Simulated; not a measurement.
## The gap of AlGaP2 (zincblende [001] superlattice) (P-4m2): a ladder of methods and an error budget

The study climbs from cheap functionals to G0W0 on AlGaP2 (zincblende [001] superlattice) (P-4m2) and then asks what each convergence step is worth.

Calculated with an electronic-structure code; density functionals, hybrids, G0W0, plane waves, PAW.

The structure was built from a prototype and need not be the compound's stable phase.

### Step 1. Set-up

It takes space group P-4m2 (No. 115, tetragonal). The conventional cell has a = 3.831 Å, b = 3.831 Å, c = 10.812 Å, α = 90.00°, β = 90.00°, γ = 90.00°. Nearest to Ga lie 4 P at 2.34 Å. Nearest to P lie 4 Ga at 2.34 Å. P has 2 Ga at 2.34 Å and 2 Al at 2.35 Å nearest. Nearest to Al lie 4 P at 2.35 Å. Nearest to P lie 4 Al at 2.35 Å. It derives from GaP. Farther neighbours are not listed.

The structure was relaxed with LDA. The runs that relaxed it are not among those shown. The default PAW set here is soft_2. Its files were made with PBE.

### Step 2. LDA bands

Levels along a band path, at the cheap level, show where the edges lie and whether the meshes to come will hold them.

This step: DFT, LDA, plane waves, PAW.

Input file input.yaml:

```yaml
crystal:
  lattice:
    - [3.830688335, 0.0, 0.0]
    - [0.0, 3.8306877183, 0.0]
    - [0.0, 0.0, 10.8117219548]
  atoms:
    - { symbol: Ga, position: [0.0, 0.0, 0.063424215] }
    - { symbol: P, position: [0.5, 0.0, 0.1874828193] }
    - { symbol: Ga, position: [0.5, 0.5, 0.3115414395] }
    - { symbol: P, position: [0.0, 0.5, 0.4360864885] }
    - { symbol: Al, position: [0.0, 0.0, 0.5615949064] }
    - { symbol: P, position: [0.5, 0.0, 0.6874827662] }
    - { symbol: Al, position: [0.5, 0.5, 0.813370676] }
    - { symbol: P, position: [0.0, 0.5, 0.9388790931] }
kpoints:
  mp_grid: { grid: [6, 6, 2] }
  band_path:
    path:
      - [[0.0, 0.0, 0.0], [0.0, 0.5, 0.0], [0.5, 0.5, 0.0], [0.0, 0.0, 0.0], [0.0, 0.0, 0.5], [0.0, 0.5, 0.5], [0.5, 0.5, 0.5], [0.0, 0.0, 0.5]]
      - [[0.0, 0.5, 0.0], [0.0, 0.5, 0.5]]
      - [[0.5, 0.5, 0.0], [0.5, 0.5, 0.5]]
    npoints: 10
hamiltonian:
  xc: lda
scf:
  occupations: { method: fermi_dirac, width: 0.02 }
  n_extra_bands: 6
output:
  eigenvalues: true
  write_density: true
  write_potential: true
  elf: true
  volumetric_format: npy
```

The run is started by

```bash
$ dft run input.yaml --threads 3 --pin off --max-ram 92160MiB --backend cuda --events-out ev --progress --plain --runs-dir out --devices 1 --max-vram 13GiB  # rebuilt from the run's record
```

Numbers of over 12 decimals in the logs are rounded to 6 here.

Output:

```text
scf.n_extra_bands = 6 over 26 filled bands (N_el = 52.0): the run solves 32 bands
GPUs: using 1 of 1 available (devices: 1).
Engine: dft, x86_64-unknown-linux-gnu
Pseudopotentials: kind: paw
Pseudopotential: Ga, paw, valence charge 13, recommended cutoff 420 eV (normal), Ga.paw
Pseudopotential: P, paw, valence charge 5, recommended cutoff 420 eV (normal), P.paw
Pseudopotential: Al, paw, valence charge 3, recommended cutoff 420 eV (normal), Al.paw
Functional definition: SPW92
  exchange = slater_x
  correlation = pw_c
device memory: the entry about to start is reckoned to put 1.7 GiB on a device that reports 37.4 GiB free (of which the cap on the GPU budget leaves the run 13.0 GiB)
GPU FFT provider: cuFFT
GPU libraries: cuBLAS 13.8.2, cuFFT 12.4.0, cuSOLVER 12.3.4
Crystal: 8 atoms, lattice volume = 158.653 Å³
Basis set: ecut = 420 eV, 3061 PW (Γ)
Bands: 32, of which v1, the nominal top of the filled ones, is band 26 counted from 1 (25 counted from 0)
Symmetry: 8 space group operations
Space group: P-4m2 (ITA 115), of the structure as read, at distance tolerance 5.4e-5 Å
k-points: 20 of 72
Non-local potential: Ga, projectors of the file, l = 0: 2, l = 1: 2, l = 2: 3, l = 3: 1
Non-local potential: P, projectors of the file, l = 0: 2, l = 1: 2, l = 2: 2
Non-local potential: Al, projectors of the file, l = 0: 2, l = 1: 2, l = 2: 1
PAW form: soft (Blöchl's): semilocal exchange-correlation on the pseudo side does not see the compensation charge
PAW frozen core: Ga, regenerated for the run's functional, and the local potential with it (the file was generated under x = pbe(κ = 0.804, μ = 0.219515), c = pbe(β = 0.066725))
PAW frozen core: P, regenerated for the run's functional, and the local potential with it (the file was generated under x = pbe(κ = 0.804, μ = 0.219515), c = pbe(β = 0.066725))
PAW frozen core: Al, regenerated for the run's functional, and the local potential with it (the file was generated under x = pbe(κ = 0.804, μ = 0.219515), c = pbe(β = 0.066725))
PAW one-centre angular grid: Ga, 590 points (default); XC on 64 Gauss nodes
PAW one-centre angular grid: P, 110 points (default); XC on 64 Gauss nodes
PAW one-centre angular grid: Al, 110 points (default); XC on 64 Gauss nodes
Initial density: superposition of atomic densities (neutral atoms: chi_scale 0, normalization atom), corrected by the library's trained network
Initial wavefunctions: pseudopotential atomic-orbital guess
GPU buffer pool allocated for 54675 grid points (all kernels)
GPU transforms: local potential and band sums: pruned to the plane-wave sphere, on 25×25×75
Functional: x = slater, c = lda
SCF iter   1: F=—  HF=-11347.598381 eV  |F-HF|=—  |Δ(HF+E_count)|=         —  Δρ=5.68e-3  dr2=5.79e-2  ethr=1.77e-3  ⟨swp⟩=9.2  Hψ=3365  notcnv=0
preconditioner: auto → Resta (q_TF=auto, 2.265 Å⁻¹)  ε∞=4.2  [insulator: Δε(μ)=1.347 eV  Ē_g=11.951 eV  σ=0.020 eV  W_gap=1.00  n_scr=26 (ndim 8)  ℏωp=21.3 eV  f_vac=0.000  D(μ)=0.00/eV (n_scr^D=0)  ε∞_Penn≈4.2]
SCF iter   2: F=—  HF=-11347.586238 eV  |F-HF|=—  |Δ(HF+E_count)|=   1.21e-2  Δρ=2.82e-3  dr2=1.10e-2  ethr=1.11e-4  ⟨swp⟩=2.8  Hψ=1102  notcnv=0  defer=40
SCF iter   3: F=—  HF=-11347.583610 eV  |F-HF|=—  |Δ(HF+E_count)|=   2.63e-3  Δρ=5.97e-4  dr2=7.33e-4  ethr=2.12e-5  ⟨swp⟩=2.3  Hψ=941  notcnv=0  defer=40
SCF iter   4: F=—  HF=-11347.583543 eV  |F-HF|=—  |Δ(HF+E_count)|=   6.69e-5  Δρ=1.78e-4  dr2=5.55e-5  ethr=1.41e-6  ⟨swp⟩=2.0  Hψ=1115  notcnv=0  defer=40
SCF iter   5: F=—  HF=-11347.583577 eV  |F-HF|=—  |Δ(HF+E_count)|=   3.44e-5  Δρ=7.35e-5  dr2=9.35e-6  ethr=1.07e-7  ⟨swp⟩=2.0  Hψ=1168  notcnv=0  defer=40
SCF iter   6: F=—  HF=-11347.583572 eV  |F-HF|=—  |Δ(HF+E_count)|=   5.14e-6  Δρ=2.80e-5  dr2=1.19e-6  ethr=1.80e-8  ⟨swp⟩=2.0  Hψ=1123  notcnv=0  defer=40
SCF iter   7: F=-11347.583572 eV  HF=-11347.583572 eV  |F-HF|=1.19e-8  |Δ(HF+E_count)|=   3.76e-8  Δρ=6.28e-6  dr2=7.21e-8  ethr=1.92e-10  ⟨swp⟩=8.9  Hψ=2673  notcnv=0
SCF 1 converged in 7 iterations: F = -11347.583572 eV  dr2 = 7.21e-8
[...]
device memory: the entry about to start is reckoned to put 1.8 GiB on a device that reports 37.4 GiB free (of which the cap on the GPU budget leaves the run 13.0 GiB)
NSCF: frozen V_eff on 93 k-points
SCF converged after 7 iterations
Free energy (F): -11347.583572 eV
Harris-Foulkes:  -11347.583572 eV  (|F-HF|=1.19e-8)
Internal energy: -11347.583572 eV  (E = F + TS)
E sigma→0 (E₀):  -11347.583572 eV
Fermi energy:    6.812923 eV
--- Per-component energies (eV) ---
  E_band       = -127.043877
  E_kinetic    = 564.415919
  E_local      = -5988.137608  (includes V_loc(G=0)·N_el)
  E_nonlocal   = 1017.853788
  E_hartree    = 2785.061937
  E_xc         = -463.045085
  E_vxc        = -421.893901  (∫ρ·V_xc dr)
  E_paw        = -6873.097022  (= ΣΔE_a)
  E_vpaw       = -869.411414  (= ΣTr[D̂ρ^β])
  E_aug_tail   = -0.000233  (compensation charges beyond the density's cutoff)
  E_ewald      = -2394.673065
  E_core_change = 4.037799  (= ΣΔE_core)
  E_smearing   = -0.000000  (= −TS)
  E_closure    = -0.000000  (closes the sum)
  Σ components = -11347.583572   (vs F -11347.583572, Δ=0.00e0)
--- Band table (eV; the first three rows and the last of 20) ---
  k-point 0: bands = [... 22 lower, 4.5674, 6.1168, 6.1192, 6.1192, 7.5125, 8.0010, 8.2502, 8.5601, ... 2 higher]
  k-point 1: bands = [... 22 lower, 5.3793, 5.3793, 5.6689, 5.6689, 7.6043, 7.9216, 8.5189, 8.5859, ... 2 higher]
  k-point 2: bands = [... 22 lower, 4.6924, 4.7345, 5.5241, 6.0337, 7.9480, 8.9409, 9.0405, 9.5730, ... 2 higher]
  k-point 19: bands = [... 22 lower, 3.1409, 3.1702, 3.2334, 3.2896, 8.3494, 8.6357, 8.7247, 9.0159, ... 2 higher]
```

It took 7.8 s on 1 × NVIDIA H100 80GB HBM3 (shared by 6 runs) with 3 threads of AMD EPYC 7R13 (Zen 3), shared host; peak memory 0.94 GiB.

The column dr2 measures how far the density is from self-consistency, as an energy; F and HF (Harris–Foulkes) agree once it is small.

This step gave:

```yaml
filled_bands: 26
gap: 1.374 eV
valence_top_at: Γ
conduction_bottom_at: M
least_direct_gap: 1.393 eV
```

The gap is indirect, with the least direct gap 0.020 eV higher.

The electronic bands at the labelled points (eV, zero at the top of the highest nominally filled band):

| point | band 23 | band 24 | band 25 | band 26 | band 27 | band 28 | band 29 | band 30 |
| --- | --- | --- | --- | --- | --- | --- | --- | --- |
| Γ | -1.55 | 0.00 | 0.00 | 0.00 | 1.39 | 1.88 | 2.13 | 2.44 |
| halfway | -1.31 | -1.29 | -1.19 | -0.22 | 2.11 | 2.89 | 3.02 | 3.73 |
| X | -0.98 | -0.98 | -0.97 | -0.96 | 2.07 | 2.11 | 3.42 | 3.43 |
| halfway | -2.34 | -2.33 | -1.78 | -1.78 | 2.78 | 2.79 | 3.30 | 3.43 |
| M | -2.48 | -2.48 | -2.47 | -2.47 | 1.37 | 1.42 | 1.97 | 1.97 |
| halfway | -1.56 | -1.55 | -1.06 | -1.05 | 2.34 | 3.30 | 3.38 | 3.89 |
| Γ | -1.55 | 0.00 | 0.00 | 0.00 | 1.39 | 1.88 | 2.13 | 2.44 |
| halfway | -1.10 | -0.43 | -0.16 | -0.16 | 1.43 | 1.93 | 2.08 | 2.68 |
| Z | -0.74 | -0.74 | -0.45 | -0.45 | 1.49 | 1.80 | 2.40 | 2.47 |
| halfway | -0.69 | -0.62 | -0.53 | -0.48 | 2.26 | 2.42 | 2.58 | 3.00 |
| R | -1.07 | -1.03 | -1.02 | -1.01 | 2.71 | 2.78 | 3.31 | 3.34 |
| halfway | -1.89 | -1.88 | -1.83 | -1.83 | 2.30 | 2.36 | 2.62 | 2.65 |
| A | -2.98 | -2.95 | -2.89 | -2.83 | 2.23 | 2.52 | 2.61 | 2.90 |
| halfway | -2.19 | -2.11 | -1.15 | -1.12 | 3.38 | 3.43 | 3.57 | 3.82 |
| Z | -0.74 | -0.74 | -0.45 | -0.45 | 1.49 | 1.80 | 2.40 | 2.47 |
| jump to X | -0.98 | -0.98 | -0.97 | -0.96 | 2.07 | 2.11 | 3.42 | 3.43 |
| halfway | -1.08 | -1.06 | -0.99 | -0.99 | 2.36 | 2.40 | 3.40 | 3.42 |
| R | -1.07 | -1.03 | -1.02 | -1.01 | 2.71 | 2.78 | 3.31 | 3.34 |
| jump to M | -2.48 | -2.48 | -2.47 | -2.47 | 1.37 | 1.42 | 1.97 | 1.97 |
| halfway | -2.65 | -2.65 | -2.62 | -2.61 | 1.68 | 1.74 | 2.28 | 2.28 |
| A | -2.98 | -2.95 | -2.89 | -2.83 | 2.23 | 2.52 | 2.61 | 2.90 |

Electrostatic potential energy in the ca plane at fractional y = 0.000, with atoms of Ga and P and Al within 0.2 Å of it. With pseudopotentials it is smooth inside the atoms' cores, unlike the true potential.

Ten even steps from '_' (-55 eV) to '@' (11 eV), each cell a mean:
```
**++++++##@@@@@@@@@@@@@@@@@@%%**##%%**##@@@@@@@@@@@@@@@@@@%%
##******%%@@@@@@@@@@@@@@@@@@%%##****##%%@@@@@@@@@@@@@@@@@@@@
@@%%%%%%%%####%%@@@@@@@@@@@@@@@@%%%%%%%%####%%@@@@@@@@@@@@@@
@@@@@@%%==....++%%@@@@@@@@@@@@@@@@@@%%==....++%%@@@@@@@@@@@@
@@@@@@##..____::##@@@@@@@@@@@@@@@@@@##..____::##@@@@@@@@@@@@
@@@@@@##::____--%%@@@@@@@@@@@@@@@@@@##::____--%%@@@@@@@@@@@@
@@@@@@%%**====##@@@@@@@@@@@@@@@@@@@@%%**====##@@@@@@@@@@@@@@
%%######%%%%%%@@@@@@@@@@@@@@@@%%####%%%%%%%%@@@@@@@@@@@@@@@@
**++++**##@@@@@@@@@@@@@@@@@@%%****##**%%@@@@@@@@@@@@@@@@@@%%
++++**++##@@@@@@@@@@@@@@@@@@##**%%%%**##@@@@@@@@@@@@@@@@@@%%
```
Columns run along c (10.8 Å; values clipped at the 3rd and 97th percentile), rows up along a (3.8 Å). Atoms in or near the plane, at fractional coordinates: Ga at (0.06, 0.00), P at (0.19, 0.50), Al at (0.56, 0.00), P at (0.69, 0.50).

ELF in the ca plane at fractional y = 0.000, with atoms of Ga and P and Al within 0.2 Å of it. It is the smooth field of the valence electrons, not physical close to the nuclei.

Ten even steps from '0' (0.01) to '9' (0.93), each cell a mean:
```
100123210000123100255310000122
222357642000012114998742000012
224799765200001248999875300001
136985367410000148985367520000
036840058620000147840058730000
137861067520000147961158630000
236898676310000258998676410001
223578753100012237999764100012
210235421000122101687531000022
101022100000133011033200000122
```
Columns run along c (10.8 Å), rows up along a (3.8 Å). Atoms in or near the plane, at fractional coordinates: Ga at (0.06, 0.00), P at (0.19, 0.50), Al at (0.56, 0.00), P at (0.69, 0.50).

### Step 3. LDA+SOC

Spin-orbit coupling can split or shift the edges; a non-collinear run measures by how much.

This step: DFT, LDA with spin-orbit coupling, plane waves, PAW.

input.yaml, the sections that differ from step 2:

```yaml
kpoints:
  mp_grid: { grid: [6, 6, 2] }
  band_path:
    path:
      - [0.0, 0.0, 0.0]
      - [0.0, 0.5, 0.0]
      - [0.5, 0.5, 0.0]
      - [0.0, 0.0, 0.5]
      - [0.0, 0.5, 0.5]
      - [0.5, 0.5, 0.5]
    npoints: 1
scf:
  occupations: { method: fixed }
  n_extra_bands: 12
magnetization:
  noncollinear: true
  spin_orbit: true
output:
  eigenvalues: true
# crystal, hamiltonian: as in step 2
```

Output:

```text
[...]
GPUs: using 1 of 1 available (devices: 1).
[...]
non-collinear run that drives no moment, with spin-orbit: no starting moment large enough to seed its density (crystal.atoms[].spin), no starting occupations that ask for one, no magnetisation constraint and no magnetic field, so the semilocal B_xc is pinned to zero
[...]
GPU FFT provider: cuFFT
[...]
k-point 0: bands = [... 48 lower, 6.1432, 6.1432, 6.1442, 6.1442, 7.5124, 7.5124, 8.0012, 8.0012, ... 8 higher]
  k-point 1: bands = [... 48 lower, 5.6502, 5.6502, 5.6885, 5.6885, 7.6042, 7.6042, 7.9214, 7.9214, ... 8 higher]
  k-point 2: bands = [... 48 lower, 5.5173, 5.5283, 6.0336, 6.0357, 7.9473, 7.9486, 8.9397, 8.9411, ... 8 higher]
  k-point 19: bands = [... 48 lower, 3.2333, 3.2333, 3.2901, 3.2901, 8.3485, 8.3485, 8.6355, 8.6355, ... 8 higher]
[key lines of the parts left out:]
SCF converged after 9 iterations
Magnetization: |M| = 0.0000 μB,  M = (+0.0000, +0.0000, +0.0000) μB
Free energy (F): -11347.745932 eV
Fermi energy:    6.144212 eV
```

Wall time 5.3 s (1 × NVIDIA H100 80GB HBM3 (shared by 6 runs) with 3 threads); peak memory 0.99 GiB.

This step gave:

* gap: 1.348 eV
* valence top at: Γ
* conduction bottom at: M
* least direct gap: 1.368 eV

The gap stands −0.03 eV against LDA.

### Step 4. HSE06

The screened hybrid is the usual rung above semilocal functionals: a quarter of exact exchange, cut off beyond a few ångström.

This step: DFT, HSE06, plane waves, PAW.

input.yaml, as its differences from that of step 3:

```diff
@@ -15,3 +15,3 @@
 kpoints:
-  mp_grid: { grid: [6, 6, 2] }
+  mp_grid: { grid: [4, 4, 2] }
   band_path:
@@ -26,9 +26,6 @@
 hamiltonian:
-  xc: lda
+  xc: hse06
 scf:
   occupations: { method: fixed }
-  n_extra_bands: 12
-magnetization:
-  noncollinear: true
-  spin_orbit: true
+  n_extra_bands: 6
 output:
```

Output:

```text
[...]
GPUs: using 1 of 1 available (devices: 1).
[...]
davidson cushion auto → on  (no smearing: the cushion is to keep the highest requested band from converging to the state above it; pin scf.eigensolver.cushion to override)
[...]
GPU FFT provider: cuFFT
GPU libraries: cuBLAS 13.8.2, cuFFT 12.4.0, cuSOLVER 12.3.4
Crystal: 8 atoms, lattice volume = 158.653 Å³
Basis set: ecut = 420 eV, 3061 PW (Γ)
[...]
E sigma→0 (E₀):  -11671.914125 eV
Fermi energy:    5.892074 eV
[...]
--- Band table (eV; the first three rows and the last of 12) ---
  k-point 0: bands = [... 22 lower, 4.2037, 5.8744, 5.8744, 5.8921, 8.0859, 8.6798, 9.0251, 9.2363, ... 2 higher]
  k-point 1: bands = [... 22 lower, 5.0891, 5.0891, 5.4048, 5.4048, 8.2120, 8.5364, 9.2134, 9.2825, ... 2 higher]
  k-point 2: bands = [... 22 lower, 4.4654, 4.4825, 4.6508, 5.6419, 8.8832, 9.8059, 9.8964, 10.7051, ... 2 higher]
  k-point 11: bands = [... 22 lower, 2.6714, 2.7271, 2.7925, 2.8353, 8.9456, 9.2398, 9.3350, 9.6360, ... 2 higher]
[key lines of the parts left out:]
Free energy (F): -11671.914125 eV
```

Wall time 20 s (1 × NVIDIA H100 80GB HBM3 (shared by 6 runs) with 3 threads); peak memory 1.5 GiB; 25 s of CPU time.

Numbers from this step:

```
gap                  : 2.164 eV
valence top at       : Γ
conduction bottom at : M
least direct gap     : 2.194 eV
```

The gap stands +0.79 eV against LDA.

### Step 5. G0W0, 4×4×2 mesh, 119 empty bands, screening to 48 eV

Now the one-shot GW correction: screening in the RPA, then the self-energy of the levels asked for.

This step: G0W0 on LDA, plane waves, PAW.

input.yaml, as its differences from that of step 4:

```diff
@@ -16,17 +16,11 @@
   mp_grid: { grid: [4, 4, 2] }
-  band_path:
-    path:
-      - [0.0, 0.0, 0.0]
-      - [0.0, 0.5, 0.0]
-      - [0.5, 0.5, 0.0]
-      - [0.0, 0.0, 0.5]
-      - [0.0, 0.5, 0.5]
-      - [0.5, 0.5, 0.5]
-    npoints: 1
 hamiltonian:
-  xc: hse06
+  xc: lda
 scf:
   occupations: { method: fixed }
-  n_extra_bands: 6
-output:
-  eigenvalues: true
+gw:
+  n_empty_bands: 119
+  ecut_chi: 48
+  qp_bands: [v2, c2]
+  qp_kpoints: band_edges
+  screening: { model: contour_deformation }
```

Output:

```text
GPUs: using 1 of 1 available (devices: 1).
[...]
GPU FFT provider: cuFFT
GPU libraries: cuBLAS 13.8.2, cuFFT 12.4.0, cuSOLVER 12.3.4
Crystal: 8 atoms, lattice volume = 158.653 Å³
Basis set: ecut = 420 eV, 3061 PW (Γ)
Bands: 34, of which v1, the nominal top of the filled ones, is band 26 counted from 1 (25 counted from 0)
Symmetry: 8 space group operations
[...]
k-points: 12 of 32
[...]
1    28      7.9235    -6.9200    -3.6241   -11.1555  0.7904     8.5391     8.5349  root
[...]
11    25      3.2399   -15.2510     2.5446   -12.5819  0.7409     3.1152     3.1155  root
    11    26      3.2948   -15.1486     2.5649   -12.4032  0.7405     3.1138     3.1144  root
    11    27      8.3523    -6.0596    -3.6554   -10.2911  0.7849     8.9323     8.9283  root
    11    28      8.6394    -6.2537    -3.7520   -10.5601  0.7835     9.1977     9.1938  root
[key lines of the parts left out:]
SCF converged after 7 iterations
Free energy (F): -11347.425092 eV
Fermi energy:    6.134402 eV
```

Elapsed: 11 s, on 1 × NVIDIA H100 80GB HBM3 (shared by 6 runs) with 3 threads; peak memory 1.2 GiB; 18 s of CPU time.

Numbers from this step:

```
bands summed                                 : 145
RPA ε∞ on this mesh (eigenvalues)            : 10.14, 12.13, 12.13
plane waves in the screening matrix          : 113
G0W0 gap on the mesh                         : 1.802 eV
k of the valence top                         : 0, 0, 0
k of the conduction bottom                   : -0.5, -0.5, 0
starting gap on the mesh                     : 1.361 eV
least direct G0W0 gap on the computed points : 1.828 eV
```

The gap on the mesh goes from 1.36 eV to 1.80 eV, a correction of +0.44 eV. Between the two edge states, bare exchange in place of the xc potential would open the gap by 5.79 eV, and correlation takes back 5.34 eV.

[end of part 1 of 2]

[Paths, hosts, dates, memory and timing lines, banners, echoed tables and standing remarks are left out of the program output.]

[Logs are printed without paths, hosts, clocks, repeated set-up lines and the standing remarks that a program may print on its own settings, such as how far it seeks lower states.]

[Runs of the session that timed out or met a known fault of the program may be left out.]

[Cells called generated may have been cut or substituted from an entry of the Crystallography Open Database or the Materials Project.]

[Hosts, paths, dates, database ids (printed as entryN), source tags and the programs' standing remarks are cut or masked in the printed files.]
